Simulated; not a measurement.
# Hybrid functionals on Li+ BF4- in acetonitrile and trimethyl phosphate and ethylene carbonate on GaN(10-10) at 300 K (188 atoms), part 3 of 3

What does exact exchange change in Li+ BF4- in acetonitrile and trimethyl phosphate and ethylene carbonate on GaN(10-10) at 300 K (188 atoms)?

Kohn-Sham DFT, PBE+D3(BJ), PAW (set soft_1), plane waves.

The cell: 50 N, 48 Ga, 22 C, 20 O, 2 P, 40 H, 1 B, 4 F and 1 Li. The network of contacts between molecules at the start is that of the classical potential that made the cell. The Brillouin zone is sampled at Γ only, in a cell whose shortest periodic width is 10 Å.

So far. Step 7 (Functional PBE0+D3(BJ)): Forces differ from the reference by 279 meV/Å r.m.s., 31 % of their size; the pressure by -4.7 GPa and the gap by +1.8 eV. It took 41 s and 43 cycles; the reference's time can't be set against it, since the two runs asked for unlike analyses. Step 8 (Functional PBEsol+D3(BJ)): Forces differ from the reference by 112 meV/Å r.m.s., 12 % of their size; the pressure by -3.0 GPa and the gap by -0.020 eV.

## (9) Functional B3LYP+D3(BJ)

B3LYP mixes in a fifth of exact exchange at all ranges, with LYP correlation. Besides, the parameters of the dispersion term change with the functional.

This step: Kohn-Sham DFT, B3LYP+D3(BJ), PAW (set soft_1), plane waves.

input.yaml reads:

```yaml
crystal:
  lattice:
    - [9.567, 0.0, 0.0]
    - [0.0, 10.37, 0.0]
    - [0.0, 0.0, 22.8133]
  atoms:
    [... the 188 atom lines of step 2 ...]
kpoints:
  mp_grid: { grid: [1, 1, 1] }
hamiltonian:
  xc: b3lyp
  dispersion: d3bj
  pseudopotentials: { kind: paw, paw: { folder: soft_1 } }
scf:
  occupations: { method: fermi_dirac, width: 0.025 }
output:
  forces: true
  stress: true
  populations: true
  dos:
    method: { smearing: { sigma: 0.08 } }
    de: 0.1
    projected: { site_lists: { B: [B], C: [C], F: [F], Ga: [Ga], H: [H] } }
  eigenvalues: true
```

On the command line:

```sh
$ dft run input.yaml --threads 32 --pin off --max-ram 143360MiB --backend cuda --events-out ev --progress --plain --runs-dir out
```

Numbers of over 12 decimals in the logs are rounded to 6 here.

The log of the run:

```text
[...]
Crystal: 188 atoms, lattice volume = 2263.303 Å³
Basis set: ecut = 420 eV, 44237 PW (Γ), exchange–correlation on 128×144×320 points (8 copies of the dense FFT grid, shifted against one another)
Bands: 771, of which v1, the nominal top of the filled ones, is band 583 counted from 1 (582 counted from 0)
Symmetry: 1 space group operations
[...]
k-points: 1
[...]
SCF iter   1: F=—  HF=-226665.297585 eV  |F-HF|=—  |Δ(HF+E_count)|=         —  Δρ=4.43e-1  dr2=1.25e5  ethr=1.00e-1  ⟨swp⟩=9.0  Hψ=2767  notcnv=2
[...]
SCF iter   3: F=—  HF=-230894.730500 eV  |F-HF|=—  |Δ(HF+E_count)|=    6.20e3  Δρ=1.23e0  dr2=5.92e5  ethr=1.00e-1  ⟨swp⟩=9.0  Hψ=6675  notcnv=0  reapply=1  recentre
[...]
SCF iter  21: F=-223990.451724 eV  HF=-223990.451740 eV  |F-HF|=1.58e-5  |Δ(HF+E_count)|=   2.25e-6  Δρ=3.16e-5  dr2=2.37e-5  ethr=6.83e-9  ⟨swp⟩=4.0  Hψ=1550  notcnv=0  defer=16
SCF 1 stopped early in 21 iterations: F = -223990.451724 eV  dr2 = 2.37e-5
[...]
Frozen-core exchange: fock
SCF iter   1: F=—  HF=-224049.052935 eV  |F-HF|=—  |Δ(HF+E_count)|=         —  Δρ=1.15e-2  dr2=1.71e0  ethr=2.03e-8  ⟨swp⟩=20.0  Hψ=6567  notcnv=11  reapply=1
[...]
SCF iter   8: F=-224048.853525 eV  HF=-224048.853573 eV  |F-HF|=4.74e-5  |Δ(HF+E_count)|=   6.11e-4  Δρ=7.92e-5  dr2=1.09e-4  ethr=2.03e-8  ⟨swp⟩=5.0  Hψ=2054  notcnv=0
SCF 2 stopped early in 8 iterations: F = -224048.853525 eV  dr2 = 1.09e-4
[...]
hybrid outer 1: dexx = +4.332e-1 eV, tail = 8.80e-4 eV
[...]
Frozen-core exchange: fock
SCF iter   1: F=—  HF=-224048.848331 eV  |F-HF|=—  |Δ(HF+E_count)|=         —  Δρ=6.18e-5  dr2=7.66e-5  ethr=3.77e-7  ⟨swp⟩=20.0  Hψ=2948  notcnv=9  reapply=1
[...]
SCF iter   9: F=-224048.848348 eV  HF=-224048.848348 eV  |F-HF|=5.82e-11  |Δ(HF+E_count)|=   2.33e-9  Δρ=2.92e-7  dr2=1.84e-9  ethr=7.44e-12 (applied; sched 1.00e-12)  ⟨swp⟩=15.0  Hψ=1437  notcnv=0
SCF 3 converged in 9 iterations: F = -224048.848348 eV  dr2 = 1.84e-9
[...]
Frozen-core exchange: fock
SCF iter   1: F=—  HF=-224048.848346 eV  |F-HF|=—  |Δ(HF+E_count)|=         —  Δρ=1.11e-6  dr2=2.78e-8  ethr=1.33e-10  ⟨swp⟩=20.0  Hψ=3532  notcnv=15  reapply=1
[...]
SCF iter   2: F=-224048.848346 eV  HF=-224048.848346 eV  |F-HF|=3.14e-9  |Δ(HF+E_count)|=   5.38e-9  Δρ=3.75e-7  dr2=8.32e-9  ethr=7.50e-12 (applied; sched 1.95e-12)  ⟨swp⟩=4.0  Hψ=1401  notcnv=0  defer=9
SCF 4 converged in 2 iterations: F = -224048.848346 eV  dr2 = 8.32e-9
[...]
Free energy (F): -224048.848346 eV
Frozen-core exchange: fock
[...]
Internal energy: -224048.848346 eV  (E = F + TS)
E sigma→0 (E₀):  -224048.848346 eV
Fermi energy:    5.229442 eV
[...]
Σ components = -224048.848346   (vs F -224048.848346, Δ=2.91e-11)
--- Forces (eV/Å), atoms counted from 1 ---
[... 188 lines of forces left out ...]
  max |Σ_I F_I| component: 2.69e-4 eV/Å
--- Stress (GPa, compression-positive) ---
       -0.899652       0.131776      -0.201454
        0.131777      -4.960529      -0.063046
       -0.201456      -0.063046      -2.214486
  P = ⅓ Tr σ = -2.6916 GPa (-26.916 kbar)
--- Band table (eV) ---
[... left out ...]
--- Löwdin populations: 188 sites ---
  site symbol       q [e]
[... 188 lines, one an atom, left out ...]
  spilling = 0.005099 (of n_electrons = 1166.000000)
```

It took 40 s on 1 × NVIDIA GB200 with 32 threads of Arm Neoverse V2, shared host; peak memory 12 GiB.

That memory is the host's.

Forces differ from the reference by 253 meV/Å r.m.s., 28 % of their size; the pressure by -3.2 GPa and the gap by +1.4 eV. It took 40 s and 40 cycles; the reference's time can't be set against it, since the two runs asked for unlike analyses.

## (10) Other settings

Changed here: basis.ecutwfc = "600 eV", scf.mixing.algorithm = "broyden" and scf.mixing.beta = 0.5.

This step: Kohn-Sham DFT, PBE+D3(BJ), PAW (set soft_1), plane waves.

input.yaml, the sections that differ from step 9:

```yaml
hamiltonian:
  xc: pbe
  dispersion: d3bj
  pseudopotentials: { kind: paw, paw: { folder: soft_1 } }
scf:
  occupations: { method: fermi_dirac, width: 0.025 }
  mixing: { algorithm: broyden, beta: 0.5 }
output:
  forces: true
  stress: true
  populations: true
  dos:
    method: { smearing: { sigma: 0.15 } }
    de: 0.1
    projected: { site_lists: { B: [B], C: [C], F: [F], Ga: [Ga], H: [H] } }
  eigenvalues: true
basis:
  ecutwfc: "600 eV"
# crystal, kpoints: as in step 9
```

The log of the run:

```text
[...]
GPU FFT provider: cuFFT
GPU libraries: cuBLAS 13.8.1, cuFFT 12.4.0, cuSOLVER 12.3.2
[...]
Crystal: 188 atoms, lattice volume = 2263.303 Å³
Basis set: ecut = 600 eV, 75481 PW (Γ), exchange–correlation on 160×180×384 points (8 copies of the dense FFT grid, shifted against one another)
Bands: 771, of which v1, the nominal top of the filled ones, is band 583 counted from 1 (582 counted from 0)
Symmetry: 1 space group operations
[...]
k-points: 1
[...]
GPU buffer pool allocated for 1382400 grid points (all kernels)
[...]
SCF iter   1: F=—  HF=-226140.797069 eV  |F-HF|=—  |Δ(HF+E_count)|=         —  Δρ=4.42e-1  dr2=1.29e5  ethr=3.10e-3  ⟨swp⟩=14.0  Hψ=5578  notcnv=0  defer=57
[...]
SCF iter  25: F=—  HF=-223435.954122 eV  |F-HF|=—  |Δ(HF+E_count)|=   8.68e-8  Δρ=2.19e-6  dr2=1.24e-7  ethr=3.39e-11  ⟨swp⟩=3.0  Hψ=1347  notcnv=0  defer=182  κ⁻¹=2.6e-6(r=8)
SCF iter  26: F=-223435.954122 eV  HF=-223435.954122 eV  |F-HF|=5.85e-9  |Δ(HF+E_count)|=   3.49e-9  Δρ=1.10e-6  dr2=2.24e-8  ethr=8.58e-12  ⟨swp⟩=30.0  Hψ=8560  notcnv=0
SCF 1 converged in 26 iterations: F = -223435.954122 eV  dr2 = 2.24e-8
[...]
SCF converged after 26 iterations
[...]
Free energy (F): -223435.954122 eV
[...]
Internal energy: -223435.954094 eV  (E = F + TS)
E sigma→0 (E₀):  -223435.954108 eV
Entropy (-TS):   -0.000028 eV (-0.000 meV/atom)
Fermi energy:    5.303122 eV
[...]
Σ components = -223435.954122   (vs F -223435.954122, Δ=0.00e0)
--- Forces (eV/Å), atoms counted from 1 ---
[... 188 lines of forces left out ...]
  max |Σ_I F_I| component: 1.59e-4 eV/Å
--- Stress (GPa, compression-positive) ---
        2.412093       0.104053      -0.181386
        0.104054      -1.631876      -0.108589
       -0.181384      -0.108587       0.773584
  P = ⅓ Tr σ = 0.5179 GPa (5.179 kbar)
--- Band table (eV) ---
[... left out ...]
--- Löwdin populations: 188 sites ---
  site symbol       q [e]
[... 188 lines, one an atom, left out ...]
  spilling = 0.004923 (of n_electrons = 1166.000000)
```

The job ended after 6.4 s (1 × NVIDIA GB200 with 32 threads; peak memory 2.4 GiB).

That memory is the host's; the program planned up to 9.6 GiB on the GPU.

Forces differ from the reference by 2.3 meV/Å r.m.s., 0.25 % of their size; the energy by -2.3 meV/atom.

## (11) The ladder side by side

Each row is set against the plane-wave reference (Kohn-Sham DFT, PBE+D3(BJ), PAW (set soft_1), plane waves; r.m.s. force component 0.911 eV/Å). Energies are set beside the reference only for runs with its functional, potentials and electron count. Times are for 1 × NVIDIA GB200 with 32 threads of Arm Neoverse V2, shared host. The reference's time includes grids, which some other runs skip.

```tsv
run	Δ force, r.m.s. (meV/Å)	share of r.m.s. force (%)	Δ energy (meV/atom)	Δ pressure (GPa)	Δ gap (eV)	cycles	time	host memory (GiB)
reference	-	-	-	-	-	25	5.2 s	1.9
functional HSE06+D3(BJ)	275	30.2	-	-4.66	1.04	41	41 s	12
functional r2SCAN+D3(BJ) (500 eV)	172	18.8	-	-3.18	0.247	25	7.9 s	2.4
functional LDA (no dispersion)	238	26.1	-	-5.15	-0.0166	24	4.9 s	1.9
functional HSE06+D3(BJ), support functions	278	30.5	-	-4.69	1.04	33	73 s	4.0
functional PBE0+D3(BJ)	279	30.6	-	-4.65	1.76	43	41 s	12
functional PBEsol+D3(BJ)	112	12.3	-	-3.02	-0.0204	24	4.9 s	1.7
functional B3LYP+D3(BJ)	253	27.7	-	-3.22	1.40	40	40 s	12
basis.ecutwfc = "600 eV", scf.mixing.algorithm = "broyden" and scf.mixing.beta = 0.5	2.28	0.250	-2.26	-0.0139	7.0e-4	26	6.4 s	2.4
```

## (12) What the reference run shows

The comparisons rest on this run, so its electronic structure is set out here.

Neighbours are counted within 2.38 Å (N-Ga), 1.62 Å (N-C), 2.65 Å (N-Li), 1.34 Å (H-C), 1.85 Å (C-C), 1.73 Å (C-O), 2.08 Å (O-P), 2.27 Å (O-Li), 1.72 Å (F-B).

Length of the force by element and coordination:

```tsv
element	coordination	atoms	mean length of the force (eV/Å)	spread	least	most
B	all	1	3.74	0	3.74	3.74
C	all	22	2.13	0.908	0.852	3.83
C	2	2	2.89	0.431	2.46	3.32
C	3	4	1.55	0.668	1.04	2.70
C	4	16	2.18	0.916	0.852	3.83
F	all	4	2.00	1.03	0.579	3.50
Ga	all	48	1.26	0.890	0.243	2.57
Ga	3	12	2.42	0.104	2.21	2.57
Ga	4	36	0.875	0.678	0.243	1.92
H	all	40	0.955	0.506	0.0923	2.34
Li	all	1	0.551	0	0.551	0.551
N	all	50	0.819	0.621	0.294	4.39
N	1	1	2.02	0	2.02	2.02
N	2	1	4.39	0	4.39	4.39
N	3	12	0.669	0.0672	0.544	0.793
N	4	36	0.736	0.354	0.294	1.24
O	all	20	1.81	1.34	0.343	6.48
O	1	3	0.761	0.306	0.343	1.07
O	2	17	2.00	1.37	0.597	6.48
P	all	2	0.640	0.114	0.526	0.753
```

Löwdin charges by element and coordination (they lack the spilled electrons, 0.031 e an atom on average):

```tsv
element	coordination	atoms	mean charge (e)	spread	least	most
B	all	1	0.925	0	0.925	0.925
C	all	22	0.0256	0.363	-0.477	0.713
C	2	2	0.262	0.0107	0.251	0.273
C	3	4	0.709	0.0032	0.705	0.713
C	4	16	-0.175	0.134	-0.477	-0.0327
F	all	4	-0.386	0.042	-0.457	-0.352
Ga	all	48	0.797	0.0204	0.762	0.838
Ga	3	12	0.802	0.0246	0.763	0.838
Ga	4	36	0.796	0.0185	0.762	0.816
H	all	40	0.209	0.024	0.159	0.260
Li	all	1	0.781	0	0.781	0.781
N	all	50	-0.748	0.111	-0.786	-0.189
N	1	1	-0.225	0	-0.225	-0.225
N	2	1	-0.189	0	-0.189	-0.189
N	3	12	-0.774	0.0082	-0.786	-0.757
N	4	36	-0.769	0.0106	-0.783	-0.751
O	all	20	-0.413	0.163	-0.798	-0.248
O	1	3	-0.389	0.0211	-0.416	-0.364
O	2	17	-0.418	0.176	-0.798	-0.248
P	all	2	2.03	0.0158	2.01	2.04
```

By region:

```tsv
region	atoms	mean length of the force (eV/Å)
solid	96	0.989
liquid	92	1.53
```

States in the cell by windows of 1 eV, zero at the Fermi level; some projections on atomic orbitals stand beside the total:

```tsv
from (eV)	to (eV)	total	Ga p	C p	Ga s	Ga d
-18	-17	0.0	0.0	0.0	0.0	0.0
-17	-16	30.5	4.6	0.0	3.3	9.9
-16	-15	60.6	6.0	0.4	2.1	29.8
-15	-14	269.6	1.8	1.4	1.0	250.3
-14	-13	173.7	3.2	0.1	1.8	154.5
-13	-12	52.0	5.3	1.9	1.9	22.5
-12	-11	25.8	3.4	1.2	0.7	8.0
-11	-10	7.9	0.0	2.0	0.0	0.0
-10	-9	12.2	0.0	4.8	0.0	0.0
-9	-8	24.0	0.1	8.1	0.0	0.0
-8	-7	32.8	1.2	8.3	2.2	0.1
-7	-6	82.8	3.9	14.9	14.0	0.6
-6	-5	45.8	5.8	2.5	5.8	0.6
-5	-4	69.0	6.4	7.8	3.6	0.6
-4	-3	63.8	6.0	4.6	1.1	0.4
-3	-2	97.3	11.9	1.9	1.8	1.2
-2	-1	31.6	3.6	0.1	0.5	0.5
-1	0	32.9	3.0	0.1	0.3	0.3
0	1	4.4	0.9	0.1	1.3	0.0
1	2	19.6	8.6	0.3	4.3	0.1
2	3	2.0	0.4	0.0	0.4	0.0
3	4	25.5	3.0	7.2	1.3	0.0
4	5	60.9	20.1	3.4	6.8	0.1
```

The curve was stored every 0.10 eV, coarse against its broadening of 0.08 eV, so these counts are rough.

Between -26 and -18 eV lie 52 more states.

Not all projections were asked for or kept, so they needn't add up to the total.

The levels nearest the highest filled one (over half full), pooled over k-points and spins:

```tsv
level less the highest filled one (eV)	occupation
-0.285	2
-0.251	2
-0.220	2
-0.189	2
-0.0922	2
0	2
0.532	0
1.14	0
1.29	0
1.43	0
1.60	0
1.66	0
```

Planar average of the electrostatic potential energy along the normal, with the Fermi level as zero, after a running mean with a triangular window 4 Å wide at its base:

```tsv
height (Å)	potential energy (eV)
0.0	-1.02
0.7	-1.84
1.3	-1.90
2.0	-1.94
2.6	-2.13
3.3	-2.32
3.8	-2.19
4.6	-2.05
5.1	-2.14
5.8	-2.33
6.4	-2.24
7.1	-2.00
7.8	-1.96
8.4	-1.94
9.1	-1.28
9.7	-0.20
10.4	0.87
11.0	1.01
11.7	0.31
12.3	-0.21
13.0	-0.17
13.5	0.03
14.3	0.21
14.8	-0.11
15.5	-0.64
16.3	-0.83
16.8	-0.65
17.5	-0.29
18.1	-0.45
18.8	-0.91
19.4	-1.02
20.1	-0.19
20.7	0.88
21.4	1.41
22.0	0.78
22.7	-0.74
```

Mean Löwdin charges: B +0.93, C +0.03, F -0.39, Ga +0.80, H +0.21, Li +0.78 e (they miss 0.49 % of the electrons, so they add up to more than the cell's charge).

## (13) Distances and neighbours

Bonds and neighbours are counted at the geometry of the runs.

Density 3.54 g/cm³, 12.04 Å³ an atom.

Pair distribution functions g(r), in bins of 0.2 Å:

```tsv
r (Å)	total	N-N	N-Ga	N-H	N-C	N-O	N-F
1.00	1.21	0.00	0.00	0.00	0.00	0.00	0.00
1.20	0.74	0.00	0.00	0.00	1.24	0.00	0.00
1.40	0.81	0.00	0.00	0.00	0.00	0.00	0.00
1.60	0.20	0.00	0.00	0.00	0.00	0.00	0.00
1.80	0.54	0.00	0.00	0.00	0.00	0.00	0.00
2.00	2.84	0.00	17.75	0.00	0.00	0.00	0.00
2.20	0.54	0.00	0.00	0.00	0.00	0.00	0.00
2.40	0.23	0.00	0.00	0.22	0.00	0.00	0.00
2.60	0.43	0.00	0.00	0.13	0.25	0.00	0.00
2.80	0.44	0.00	0.00	0.47	0.00	0.11	0.00
3.00	0.55	0.00	0.04	0.44	0.35	0.10	0.00
3.20	3.31	18.00	1.73	0.44	0.16	0.27	0.00
3.40	0.51	0.06	0.07	0.23	0.42	0.23	0.40
3.60	0.40	0.06	0.03	0.14	0.32	0.14	0.35
3.80	1.85	0.05	9.40	0.19	0.11	0.12	0.00
4.00	0.58	0.05	0.00	0.26	0.21	0.28	0.28
4.20	0.64	0.08	0.02	0.38	0.28	0.31	0.51
4.40	0.67	0.08	0.02	0.44	0.42	0.37	0.93
4.60	1.68	3.80	4.40	0.35	0.27	0.17	0.00
4.80	0.60	0.09	0.02	0.45	0.46	0.31	0.79
5.00	1.32	0.03	5.40	0.42	0.49	0.18	0.56
5.20	0.82	1.35	0.06	0.48	0.55	0.37	0.67
5.40	0.55	0.05	0.03	0.32	0.25	0.40	0.30
5.60	1.58	7.37	0.06	0.49	0.53	0.29	0.58
5.80	1.03	0.00	3.35	0.55	0.51	0.29	0.67
6.00	1.27	4.75	0.01	0.53	0.48	0.52	0.50
6.20	0.79	0.02	1.34	0.43	0.39	0.54	0.47
6.40	1.06	1.84	1.76	0.40	0.48	0.48	0.88
```

Bonds by pair of elements; cutoffs follow the first minimum of g(r), held within bounds set by covalent radii, and pairs that aren't listed don't count as bonded:

```tsv
pair A-B	cutoff (Å)	bonds	mean length (Å)	spread (Å)	shortest (Å)	B about A	A about B
N-Ga	2.38	180	1.95	0	1.95	3.6	3.75
N-C	1.62	2	1.16	0.027	1.13	0.04	0.091
N-Li	2.65	1	2.45	0	2.45	0.02	1
H-C	1.34	40	1.09	0.029	1.04	1	1.82
C-C	1.85	6	1.48	0.041	1.42	0.545	0.545
C-O	1.73	26	1.36	0.076	1.2	1.18	1.3
O-P	2.08	8	1.60	0.059	1.50	0.4	4
O-Li	2.27	3	1.93	0.106	1.85	0.15	3
F-B	1.72	4	1.41	0.041	1.38	1	4
```

How many atoms have how many bonded neighbours:

```tsv
element	mean	1	2	3	4
B	4	0	0	0	1
C	3.64	0	2	4	16
F	1	4	0	0	0
Ga	3.75	0	0	12	36
H	1	40	0	0	0
Li	4	0	0	0	1
N	3.66	1	1	12	36
O	1.85	3	17	0	0
P	4	0	0	0	2
```

Rings of the network by King's shortest-path rule, up to 12 atoms, one path for each pair of neighbours; H, halogens, alkali and alkaline-earth atoms are left out, and the last column divides by all other atoms, bonded or not:

```tsv
ring size (atoms)	rings	per network atom
5	4	0.028
6	154	1.08
```

With the cutoffs above, all B atoms have 4, 73 % of C atoms have 4, all F atoms have 1 and 75 % of Ga atoms have 4 bonded neighbours. Rings of 6 atoms are the most common (97 % of those counted); sizes run from 5 to 6.

Local excerpt of 10 atoms (numbers count through the whole input) about O120, which bears the longest force; x, y, z are measured from there.

```tsv
atom	x	y	z	distance (Å)	bonds	Löwdin charge (e)	Fx	Fy	Fz (eV/Å)
O120	0.00	0.00	0.00	0.00	2	-0.47	-6.13	-1.95	-0.74
C121	1.23	0.43	0.20	1.32	4	-0.21	3.08	1.76	-0.12
P116	-1.18	1.05	-0.30	1.61	4	2.04	-0.31	0.03	-0.68
H130	1.17	0.93	1.13	1.88	1	0.20	1.35	0.22	1.26
H128	1.94	-0.38	0.07	1.98	1	0.22	0.31	-0.35	0.56
H129	1.49	1.18	-0.55	1.98	1	0.16	0.37	0.41	-0.35
O118	-0.64	1.71	-1.65	2.46	2	-0.53	-0.35	1.45	0.93
O115	-1.03	2.21	0.87	2.59	2	-0.46	0.75	-1.85	-0.80
H125	0.56	0.41	-2.60	2.69	1	0.17	-0.47	-0.16	-0.57
O117	-2.57	0.54	-0.58	2.69	2	-0.80	1.66	0.12	1.21
```

The column of bonds counts only the pairs N-Ga within 2.38 Å, N-C within 1.62 Å, N-Li within 2.65 Å, H-C within 1.34 Å, C-C within 1.85 Å, C-O within 1.73 Å, O-P within 2.08 Å, O-Li within 2.27 Å, F-B within 1.72 Å; other neighbours, such as metal atoms beside each other in a compound, aren't counted, and periodic images can show an atom twice.

## (14) Results

| Quantity | Value |
| --- | --- |
| free energy per atom | -1188.4869 eV/atom |
| pressure | 0.5318 GPa |
| r.m.s. force component | 0.9113 eV/Å |
| gap (highest filled to lowest empty level) | 0.5319 eV |
| wall time of the 9 DFT runs | 3.7 min |

What this shows: In order of size, the gap is 0.511 eV (PBEsol), 0.515 eV (LDA), 0.532 eV (PBE), 0.779 eV (r2SCAN), 1.58 eV (HSE06), 1.94 eV (B3LYP) and 2.29 eV (PBE0). Among the changes of functional, dispersion, potentials or spin set against this reference that can be judged, functional PBE0+D3(BJ) moves the forces most, by 279 meV/Å r.m.s. (31 %). Left aside here: functional LDA (no dispersion) (238 meV/Å), functional HSE06+D3(BJ), support functions (278 meV/Å) and functional PBEsol+D3(BJ) (112 meV/Å). The gap changes by +1.04 eV with HSE06 (besides, the parameters of the dispersion term change with the functional).

The highest filled and lowest empty levels differ by 0.532 eV at Γ alone; the mesh holds the band edges only if they fold onto it, so the gap at this level can be narrower or closed, while semilocal functionals tend to narrow gaps against experiment. With the cutoffs above, all B atoms have 4, 73 % of C atoms have 4, all F atoms have 1 and 75 % of Ga atoms have 4 bonded neighbours.

Caveats: The force components of 0.91 eV/Å r.m.s. reflect the temperature of the frame as well as the gap between the generating potential and DFT, above all in bond lengths inside molecules. The stress is far from hydrostatic: its diagonal is 2.4, -1.6, 0.8 GPa, compression counted positive. The pressure of a single frame lacks the kinetic term.

[Logs are printed without paths, hosts, clocks, repeated set-up lines and the standing remarks that a program may print on its own settings, such as how far it seeks lower states.]

[Hosts, paths, dates, database ids (printed as entryN), source tags and the programs' standing remarks are cut or masked in the printed files.]
